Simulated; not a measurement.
# SnPt (model cell, started as CsCl type): a soft mode frozen in

Aim: this structure of SnPt (model cell, started as CsCl type) is to be tested for unstable modes, and one is followed downhill.

Calculated with an electronic-structure code; DFT PBE, scalar-relativistic, plane waves, PAW.

The structure was built from a prototype and need not be the compound's stable phase.

## (1) The starting structure

Symmetry: Pm-3m, No. 221, cubic system. The conventional cell has a = 3.381 Å, b = 3.381 Å, c = 3.381 Å, α = 90.00°, β = 90.00°, γ = 90.00°. Nearest to Pt lie 8 Sn at 2.93 Å. Nearest to Sn lie 8 Pt at 2.93 Å. Farther neighbours are not listed.

## (2) The dispersion

The cell comes from relaxations at this level that are not shown. Stability and thermal properties need the whole zone. Linear response on a 4×4×4 q mesh gives force constants as far as a supercell of that size would.

input.yaml

```yaml
crystal:
  lattice:
    - [3.3808514485, 0.0, 0.0]
    - [0.0, 3.3808514485, 0.0]
    - [0.0, 0.0, 3.3808514485]
  atoms:
    - { symbol: Pt, position: [0.0, 0.0, 0.0] }
    - { symbol: Sn, position: [0.5, 0.5, 0.5] }
kpoints:
  mp_grid: { grid: [12, 12, 12] }
hamiltonian:
  xc: pbe
scf:
  occupations: { method: methfessel_paxton, width: 0.15 }
output:
  eigenvalues: true
phonons:
  method: dfpt
  qmesh: [4, 4, 4]
  temperatures: { t_max: 1000, t_step: 50 }
  qpath:
    path:
      - [[0.0, 0.0, 0.0], [0.0, 0.5, 0.0], [0.5, 0.5, 0.0], [0.0, 0.0, 0.0], [0.5, 0.5, 0.5], [0.0, 0.5, 0.0]]
      - [[0.5, 0.5, 0.5], [0.5, 0.5, 0.0]]
    npoints: 10
```

Launch:

```bash
> dft run input.yaml --threads 4 --pin off --max-ram 7168MiB --backend cpu --events-out ev --progress --plain --runs-dir out
```

Numbers of over 12 decimals in the logs are rounded to 6 here.

Output:

```text
Engine: dft, x86_64-unknown-linux-gnu
Pseudopotentials: kind: paw
Pseudopotential: Pt, paw, valence charge 18, recommended cutoff 420 eV (normal), Pt.paw
Pseudopotential: Sn, paw, valence charge 14, recommended cutoff 420 eV (normal), Sn.paw
Functional definition: PBE
  parameter kappa = 0.804
  parameter beta = 0.066725
  exchange = pbe_x(kappa = kappa, mu = beta*pi^2/3)
  correlation = pbe_c(beta = beta)
Crystal: 2 atoms, lattice volume = 38.644 Å³
Basis set: ecut = 420 eV, 739 PW (Γ), exchange–correlation on 48×48×48 points (8 copies of the dense FFT grid, shifted against one another)
Bands: 20, of which v1, the nominal top of the filled ones, is band 16 counted from 1 (15 counted from 0)
Symmetry: 48 space group operations
k-points: 84 of 1728
Non-local potential: Pt, projectors of the file, l = 0: 3, l = 1: 2, l = 2: 2, l = 3: 1
Non-local potential: Sn, projectors of the file, l = 0: 2, l = 1: 2, l = 2: 2, l = 3: 2
PAW form: soft (Blöchl's): semilocal exchange-correlation on the pseudo side does not see the compensation charge
PAW one-centre angular grid: Pt, 590 points (default); XC on 64 Gauss nodes
PAW one-centre angular grid: Sn, 590 points (default); XC on 64 Gauss nodes
Initial density: superposition of atomic densities (neutral atoms: chi_scale 0, normalization atom), corrected by the library's trained network
Initial wavefunctions: pseudopotential atomic-orbital guess
Functional: x = pbe(κ = 0.804, μ = 0.219515), c = pbe(β = 0.066725)
SCF iter   1: F=—  HF=-18547.646165 eV  |F-HF|=—  |Δ(HF+E_count)|=         —  Δρ=2.39e-3  dr2=1.93e-3  ethr=1.77e-3  ⟨swp⟩=5.2  Hψ=7314  notcnv=0
preconditioner: auto → Kerker (q_TF=auto, 2.644 Å⁻¹)  [metal: Δε(μ)=0.035 eV  Ē_g=15.954 eV  σ=0.150 eV  W_gap=0.19  n_scr=18 (ndim 8)  ℏωp=29.3 eV  f_vac=0.000  D(μ)=1.21/eV (n_scr^D=6)]
SCF iter   2: F=—  HF=-18547.645501 eV  |F-HF|=—  |Δ(HF+E_count)|=   6.63e-4  S|Δr|=    0.00e0  Δρ=1.41e-3  dr2=5.19e-4  ethr=6.03e-6  ⟨swp⟩=2.4  Hψ=3059  notcnv=0
SCF iter   3: F=—  HF=-18547.645527 eV  |F-HF|=—  |Δ(HF+E_count)|=   2.53e-5  S|Δr|=    0.00e0  Δρ=3.60e-4  dr2=6.22e-5  ethr=1.62e-6  ⟨swp⟩=2.5  Hψ=2377  notcnv=0
SCF iter   4: F=—  HF=-18547.645510 eV  |F-HF|=—  |Δ(HF+E_count)|=   1.65e-5  S|Δr|=    0.00e0  Δρ=9.77e-5  dr2=3.82e-6  ethr=1.94e-7  ⟨swp⟩=2.0  Hψ=1973  notcnv=0
SCF iter   5: F=—  HF=-18547.645508 eV  |F-HF|=—  |Δ(HF+E_count)|=   2.35e-6  S|Δr|=    0.00e0  Δρ=2.16e-5  dr2=1.30e-7  ethr=1.19e-8  ⟨swp⟩=2.2  Hψ=2595  notcnv=0
SCF iter   6: F=—  HF=-18547.645511 eV  |F-HF|=—  |Δ(HF+E_count)|=   3.05e-6  S|Δr|=    0.00e0  Δρ=5.24e-6  dr2=7.92e-9  ethr=4.07e-10  ⟨swp⟩=2.3  Hψ=2656  notcnv=0
SCF iter   7: F=—  HF=-18547.645511 eV  |F-HF|=—  |Δ(HF+E_count)|=   3.60e-9  S|Δr|=    0.00e0  Δρ=1.03e-6  dr2=4.98e-10  ethr=2.48e-11  ⟨swp⟩=2.0  Hψ=2633  notcnv=0
SCF iter   8: F=-18547.645511 eV  HF=-18547.645511 eV  |F-HF|=3.64e-12  |Δ(HF+E_count)|=  5.09e-11  S|Δr|=    0.00e0  Δρ=1.86e-7  dr2=7.57e-12  ethr=1.00e-12  ⟨swp⟩=4.8  Hψ=8762  notcnv=0
SCF 1 converged in 8 iterations: F = -18547.645511 eV  dr2 = 7.57e-12
  greatest PAW one-centre occupation: 1.000 electrons in one spin orbital (limit 2), on the Pt atom at site 0 (counted from 0), in its partial waves of l = 0
Initial density: read from a saved state, or passed on in memory by an earlier SCF of this step, an earlier step, the calling program or the single point that the run made first
iter 1 solved again at ethr=1.38e-8 eV; its pass at ethr=3.10e-3 eV (dr2=4.42e-6 eV) is discarded
SCF iter   1: F=—  HF=-18547.645508 eV  |F-HF|=—  |Δ(HF+E_count)|=         —  Δρ=6.37e-7  dr2=1.09e-10  ethr=1.38e-8  ⟨swp⟩=4.3  Hψ=12947  notcnv=0
eigensolver tolerance schedule: the retry pair's looser diagonalisation over-reported the residual by 40625.32 of it (diagonalisation noise at 0.22 of the residual, at the tolerance the schedule requests for it); recorded, not acted on — ethr = c·dr2/N_el stays at c = 1.0e-1
preconditioner: auto → Kerker (q_TF=auto, 2.644 Å⁻¹)  [metal: Δε(μ)=0.027 eV  Ē_g=15.937 eV  σ=0.150 eV  W_gap=0.15  n_scr=18 (ndim 8)  ℏωp=29.3 eV  f_vac=0.000  D(μ)=1.22/eV (n_scr^D=6)]
SCF iter   2: F=—  HF=-18547.645511 eV  |F-HF|=—  |Δ(HF+E_count)|=   2.57e-6  S|Δr|=    0.00e0  Δρ=4.20e-7  dr2=8.31e-11  ethr=1.00e-12  ⟨swp⟩=2.9  Hψ=3510  notcnv=0
SCF iter   3: F=—  HF=-18547.645511 eV  |F-HF|=—  |Δ(HF+E_count)|=  1.82e-11  S|Δr|=    0.00e0  Δρ=2.43e-7  dr2=2.62e-11  ethr=1.00e-12  ⟨swp⟩=1.0  Hψ=1680  notcnv=0
SCF iter   4: F=-18547.645511 eV  HF=-18547.645511 eV  |F-HF|=7.28e-12  |Δ(HF+E_count)|=  3.64e-12  S|Δr|=    0.00e0  Δρ=7.89e-8  dr2=2.33e-12  ethr=1.00e-12  ⟨swp⟩=1.5  Hψ=3876  notcnv=0
SCF 2 converged in 4 iterations: F = -18547.645511 eV  dr2 = 2.33e-12
phonons: the bands overlap, so this run is a metal and interpolates without the dipole-dipole term. If the crystal is really an insulator or semiconductor, its LO-TO splitting is missing
NSCF: frozen V_eff on 84 k-points
NSCF: frozen V_eff on 196 k-points
DFPT response loops at q = (0, 0, 0) (fractional): preconditioner auto → Kerker (q_TF=auto, 2.644 Å⁻¹) (partly filled bands, converged f_vac=0.000); β = 1.00, the filter's whole step (`scf.mixing.beta` (0.50) is not read by the response loops under this deck's `scf.mixing.preconditioner`; to damp them name `kerker` or `kerker_dos`, under which they read `scf.mixing.beta`, and type it under 1.00, their step now; both keys bind the ground state too); Broyden in place of MSR1
NSCF: frozen V_eff on 1176 k-points
DFPT response loops at q = (0, 0, 0.25) (fractional): mixed as the last ones told, above
NSCF: frozen V_eff on 686 k-points
DFPT response loops at q = (0, 0, -0.5) (fractional): mixed as the last ones told, above
NSCF: frozen V_eff on 2016 k-points
DFPT response loops at q = (0, 0.25, 0.25) (fractional): mixed as the last ones told, above
NSCF: frozen V_eff on 1176 k-points
DFPT response loops at q = (0, 0.25, -0.5) (fractional): mixed as the last ones told, above
NSCF: frozen V_eff on 686 k-points
DFPT response loops at q = (0, -0.5, -0.5) (fractional): mixed as the last ones told, above
NSCF: frozen V_eff on 1872 k-points
DFPT response loops at q = (0.25, 0.25, 0.25) (fractional): mixed as the last ones told, above
NSCF: frozen V_eff on 2016 k-points
DFPT response loops at q = (0.25, 0.25, -0.5) (fractional): mixed as the last ones told, above
NSCF: frozen V_eff on 1176 k-points
DFPT response loops at q = (0.25, -0.5, -0.5) (fractional): mixed as the last ones told, above
NSCF: frozen V_eff on 392 k-points
DFPT response loops at q = (-0.5, -0.5, -0.5) (fractional): mixed as the last ones told, above
SCF converged after 8 iterations
Stability not checked: this state was not tested for a lower state beside it, because cold or Methfessel-Paxton smearing, or corrected tetrahedra, fill the levels in a way that the test cannot read (fill_not_monotonic; see scf.lower_state_search)
Free energy (F): -18547.645511 eV
Harris-Foulkes:  -18547.645511 eV  (|F-HF|=3.64e-12)
Internal energy: -18547.644956 eV  (E = F + TS)
E sigma→0 (E₀):  -18547.645372 eV
Entropy (-TS):   -0.000555 eV (-0.277 meV/atom)
Fermi energy:    17.167225 eV
--- Per-component energies (eV) ---
  E_band       = -235.147886
  E_kinetic    = 826.792546
  E_local      = -2422.935059  (includes V_loc(G=0)·N_el)
  E_nonlocal   = 169.128330
  E_hartree    = 1119.269213
  E_xc         = -644.456895
  E_vxc        = -399.152324  (∫ρ·V_xc dr)
  E_paw        = -13592.731531  (= ΣΔE_a)
  E_vpaw       = -647.519872  (= ΣTr[D̂ρ^β])
  E_aug_tail   = 0.000195  (compensation charges beyond the density's cutoff)
  E_ewald      = -4002.711756
  E_smearing   = -0.000555  (= −TS)
  E_closure    = 0.000000  (closes the sum)
  Σ components = -18547.645511   (vs F -18547.645511, Δ=0.00e0)
--- Band table (eV; the first three rows and the last of 84) ---
  k-point 0: bands = [... 12 lower, 14.8225, 14.8225, 14.8225, 19.1417, 19.1417, 19.1417, 21.6444, 26.2671]
  k-point 1: bands = [... 12 lower, 14.7025, 14.7025, 14.8221, 18.2816, 19.3807, 19.3807, 22.3240, 26.1375]
  k-point 2: bands = [... 12 lower, 14.4162, 14.4162, 14.8210, 16.9463, 20.0244, 20.0244, 23.1403, 25.7992]
  k-point 83: bands = [... 12 lower, 13.2510, 15.6629, 15.6629, 19.3232, 19.3232, 19.3232, 19.3275, 20.6425]
--- Phonons (Γ-DFPT): 2 representative perturbations + reference (Σ response iterations 6) ---
  ASR residual: 1.647e-4 → 0.000e0 eV/Å²; symmetrization residual: 3.937e-5 eV/Å²
  ASR residual per site (eV/Å²): 6.16e-5 1.65e-4
  Γ frequencies (cm⁻¹): 0.00 0.00 0.00 72.75 72.75 72.75
--- Phonons (arbitrary-q DFPT): 10 irreducible q on the 4×4×4 mesh ---
  q = [0.0000, 0.0000, 0.0000] (star 1, of the zone-centre solve; hermiticity 5.48e-5, symmetrization 3.67e-12): -0.00 0.00 0.00 72.75 72.75 72.75
  q = [0.0000, 0.0000, 0.2500] (star 6, 4 solved perturbations in 1848 linear systems a pass and spin channel, the states on 588 of 1728 k-point pairs; hermiticity 1.24e-5, symmetrization 6.32e-13): 20.33 20.33 39.01 76.68 76.68 116.54
  q = [0.0000, 0.0000, -0.5000] (star 3, 4 solved perturbations in 1078 linear systems a pass and spin channel, the states on 343 of 1728 k-point pairs; hermiticity 7.00e-9, symmetrization 3.07e-10): 39.25 44.71 44.71 71.26 71.26 155.95
  q = [0.0000, 0.2500, 0.2500] (star 12, 4 solved perturbations in 3108 linear systems a pass and spin channel, the states on 1008 of 1728 k-point pairs; hermiticity 1.39e-5, symmetrization 1.53e-13): 11.19 26.31 40.42 69.69 106.64 121.33
  q = [0.0000, 0.2500, -0.5000] (star 12, 6 solved perturbations on 588 of 1728 k-point pairs; hermiticity 6.80e-6, symmetrization 5.51e-9): -32.67 37.45 43.53 63.01 110.25 143.93
  q = [0.0000, -0.5000, -0.5000] (star 3, 4 solved perturbations in 1078 linear systems a pass and spin channel, the states on 343 of 1728 k-point pairs; hermiticity 7.22e-6, symmetrization 2.06e-10): -44.95 -44.95 -12.26 53.40 131.64 131.64
  q = [0.2500, 0.2500, 0.2500] (star 8, 2 solved perturbations on 936 of 1728 k-point pairs; hermiticity 4.36e-6, symmetrization 1.52e-12): 12.88 31.11 31.11 109.77 109.77 118.83
  q = [0.2500, 0.2500, -0.5000] (star 12, 4 solved perturbations in 3108 linear systems a pass and spin channel, the states on 1008 of 1728 k-point pairs; hermiticity 8.54e-7, symmetrization 1.89e-9): -38.29 16.51 53.24 102.57 108.20 135.23
  q = [0.2500, -0.5000, -0.5000] (star 6, 4 solved perturbations in 1848 linear systems a pass and spin channel, the states on 588 of 1728 k-point pairs; hermiticity 3.06e-6, symmetrization 1.42e-9): 23.47 23.47 45.14 96.20 131.51 131.51
  q = [-0.5000, -0.5000, -0.5000] (star 1, 2 solved perturbations on 196 of 1728 k-point pairs; hermiticity 4.93e-11, symmetrization 2.46e-11): 59.26 59.26 59.26 121.46 121.46 121.46
  sum rule: each row above includes the acoustic sum rule's correction from the zone centre's row sums; it moved no ω² by more than (0.61 cm⁻¹)²
  mesh force constants: q→R imaginary residual 3.01e-18; ASR residual 1.647e-4 → 0.000e0 eV/Å²; symmetrization residual 2.665e-15 eV/Å²
  interpolated dispersion: 62 rows × 6 modes
  density of states and harmonic sums: on the 20×20×20 q-mesh, interpolated from the force constants of a 4×4×4 supercell (no non-analytic term)
  largest difference from the sums on the solved wave vectors: F 5.33e-2 eV, S 6.94e-5 and C_V 1.61e-5 eV/K
  zero-point energy: 0.024332 eV/cell   skipped modes (ω ≤ 0): 205, of them read as no rigid motion or as one in doubt: 202 (7.494e-1 modes/cell left out, lowest -44.95 cm⁻¹)   left out of the sums: 1.25e-1 of the cell's modes: C_V's classical limit lies that fraction below 3 k_B per atom; for a crystal, a wire or a layer, F and S can be off by more, and a phonons.interpolated_qmesh denser along its periods is the remedy for the sampling
```

Elapsed: 7.3 min, on 4 threads of Intel Xeon Platinum 8259CL at 2.50GHz (Skylake/Cascade Lake), shared host; peak memory 2.1 GiB; 20 min of CPU time.

The column dr2 measures how far the density is from self-consistency, as an energy; F and HF (Harris–Foulkes) agree once it is small.

Numbers from this step:

| Property | Result |
| --- | --- |
| volume per atom | 19.32 Å³ |
| gap on the k-mesh | 0 eV |
| sum-rule residual before enforcement | 1.65e-4 eV/Å² |
| lowest frequency on the path | -44.95 cm⁻¹ |
| point group | m-3m |
| highest frequency on the path or at a solved wavevector | 156 cm⁻¹ |
| highest optical mode at the zone centre (no LO-TO term) | 72.75 cm⁻¹ |
| lowest optical zone-centre mode | 72.75 cm⁻¹ |
| lowest mode on the q mesh (acoustic modes at Γ apart) | -44.95 cm⁻¹ |

Frequencies (cm⁻¹) solved at each irreducible wavevector; negative means imaginary. Frequencies by wavevector, by row:

| q in reciprocal lattice units | star | mode 1 | mode 2 | mode 3 | mode 4 | mode 5 | mode 6 |
| --- | --- | --- | --- | --- | --- | --- | --- |
| 0 0 0 | 1 | 0 | 0 | 0 | 72.8 | 72.8 | 72.8 |
| 0 0 0.25 | 6 | 20.3 | 20.3 | 39 | 76.7 | 76.7 | 116.5 |
| 0 0 -0.5 | 3 | 39.2 | 44.7 | 44.7 | 71.3 | 71.3 | 155.9 |
| 0 0.25 0.25 | 12 | 11.2 | 26.3 | 40.4 | 69.7 | 106.6 | 121.3 |
| 0 0.25 -0.5 | 12 | -32.7 | 37.5 | 43.5 | 63 | 110.2 | 143.9 |
| 0 -0.5 -0.5 | 3 | -45 | -45 | -12.3 | 53.4 | 131.6 | 131.6 |
| 0.25 0.25 0.25 | 8 | 12.9 | 31.1 | 31.1 | 109.8 | 109.8 | 118.8 |
| 0.25 0.25 -0.5 | 12 | -38.3 | 16.5 | 53.2 | 102.6 | 108.2 | 135.2 |
| 0.25 -0.5 -0.5 | 6 | 23.5 | 23.5 | 45.1 | 96.2 | 131.5 | 131.5 |
| -0.5 -0.5 -0.5 | 1 | 59.3 | 59.3 | 59.3 | 121.5 | 121.5 | 121.5 |

Interpolated from a 4×4×4 q mesh. Phonon branches along the path, in cm⁻¹:

| point | branch 1 | branch 2 | branch 3 | branch 4 | branch 5 | branch 6 |
| --- | --- | --- | --- | --- | --- | --- |
| Γ | 0 | 0 | 0 | 73 | 73 | 73 |
| halfway | 20 | 20 | 39 | 77 | 77 | 116 |
| X | 39 | 45 | 45 | 71 | 71 | 156 |
| halfway | -33 | 38 | 44 | 63 | 110 | 144 |
| M | -45 | -45 | -12 | 53 | 132 | 132 |
| halfway | 11 | 26 | 40 | 70 | 107 | 121 |
| Γ | 0 | 0 | 0 | 73 | 73 | 73 |
| halfway | 13 | 31 | 31 | 110 | 110 | 119 |
| R | 59 | 59 | 59 | 122 | 122 | 122 |
| halfway | -38 | 16 | 53 | 103 | 108 | 135 |
| X | 39 | 45 | 45 | 71 | 71 | 156 |
| jump to R | 59 | 59 | 59 | 122 | 122 | 122 |
| halfway | 24 | 24 | 45 | 96 | 132 | 132 |
| M | -45 | -45 | -12 | 53 | 132 | 132 |

The phonon branches as a text plot (rows in cm⁻¹):

```
    152 |      ****                                    ***
    143 |     *    **                                **
    135 |            ******                        **        ****
    127 |    *       ** *****               *   ***        **
    118 |   *       *      ***          ************      *
    110 |                    **        **          **      *
    102 |          *                 ***            **      *
     93 |  *      *           **     **              **      *
     85 |                      **   *                 **
     76 |******  *            *******                  **     *
     68 |      *****       ***                           *     *
     60 |           **   **                  ******       *     *
     51 |         **  ***                   **  *  *****   **
     43 |   ********         ***           *     *     *** * *
     35 |  *  *  *  *      **   *   *** *** *     *   * *   *
     26 | *  *       *    ****     *   *          *  *       **
     18 |*  *         *  **   *  *   **            **          *
      9 | **         *  *    * *** **   *
      1 |*                       **
     -7 |         *        **              *                    *
    -16 |              *                 **            *
    -24 |          *     **                        *
    -32 |             *  *                            *       *
    -41 |           *****                           **         **
         Γ      X      M          Γ            R        X|R     M
```

Symmetry leaves 10 wavevectors to solve. The lowest mode among them, the acoustic zeros apart, lies at q = (0, -0.5, -0.5) and is imaginary, 45.0i cm⁻¹, so the energy falls along it.

## (3) The mode frozen in, largest atomic shift 0 Å

The mode followed lies at q = (0, -0.5, -0.5) with frequency 45.0i cm⁻¹ and is 2-fold degenerate, the softest among the wavevectors solved. At small amplitude the distorted cell has space group no. 10 by a symmetry search on the positions. The undistorted cell that holds it gives the zero of energy on the same k mesh.

System of this step: SnPt (model cell, started as CsCl type). The structure is cubic, space group Pm-3m (No. 221). The conventional cell has a = 3.381 Å, b = 3.381 Å, c = 3.381 Å, α = 90.00°, β = 90.00°, γ = 90.00°. Nearest to Pt lie 8 Sn at 2.93 Å. Sn has 8 Pt at 2.93 Å nearest. Farther neighbours are not listed.

input.yaml

```yaml
crystal:
  lattice:
    - [-3.3808514485, 0.0, 0.0]
    - [0.0, -3.3808514485, -3.3808514485]
    - [0.0, -3.3808514485, 3.3808514485]
  atoms:
    - { symbol: Pt, position: [0.0, 0.5, 0.5] }
    - { symbol: Pt, position: [0.0, 1.0, 1.0] }
    - { symbol: Sn, position: [0.5, 0.0, 0.5] }
    - { symbol: Sn, position: [0.5, 0.5, 0.0] }
kpoints:
  mp_grid: { grid: [12, 8, 8] }
hamiltonian:
  xc: pbe
scf:
  occupations: { method: methfessel_paxton, width: 0.15 }
output:
  forces: true
  stress: true
  eigenvalues: true
```

Output:

```text
[...]
Crystal: 4 atoms, lattice volume = 77.287 Å³
Basis set: ecut = 420 eV, 1507 PW (Γ), exchange–correlation on 48×64×64 points (8 copies of the dense FFT grid, shifted against one another)
Bands: 39, of which v1, the nominal top of the filled ones, is band 32 counted from 1 (31 counted from 0)
Symmetry: 32 space group operations
[...]
k-points: 105 of 768
[...]
k-point 0: bands = [... 28 lower, 14.8149, 14.8167, 15.6046, 17.2610, 17.3600, 19.1411, 19.1416, 19.1416, ... 3 higher]
  k-point 1: bands = [... 28 lower, 14.7063, 14.7893, 15.7166, 17.2809, 17.9891, 18.5560, 18.9438, 19.4077, ... 3 higher]
  k-point 2: bands = [... 28 lower, 14.4671, 14.7178, 16.0334, 17.2377, 17.8055, 18.4370, 19.5938, 20.1074, ... 3 higher]
  k-point 104: bands = [... 28 lower, 14.2131, 14.2131, 15.6040, 15.6040, 17.2595, 17.2595, 17.3601, 17.3601, ... 3 higher]
[key lines of the parts left out:]
SCF converged after 6 iterations
Free energy (F): -37095.294806 eV
Fermi energy:    17.179017 eV
P = ⅓ Tr σ = -0.0604 GPa (-0.604 kbar)
```

It took 4.4 s on 4 threads; peak memory 0.56 GiB; 13 s of CPU time.

Numbers from this step:

| Item | Value |
| --- | --- |
| pressure | -0.06039 GPa |
| energy from the undistorted cell | 0 meV/atom |

The run ends at a pressure of -0.06 GPa.

(Continued in part 2 of 2.)

[Logs are printed without paths, hosts, clocks, repeated set-up lines and the standing remarks that a program may print on its own settings, such as how far it seeks lower states.]

[Hosts, paths, dates, database ids (printed as entryN), source tags and the programs' standing remarks are cut or masked in the printed files.]
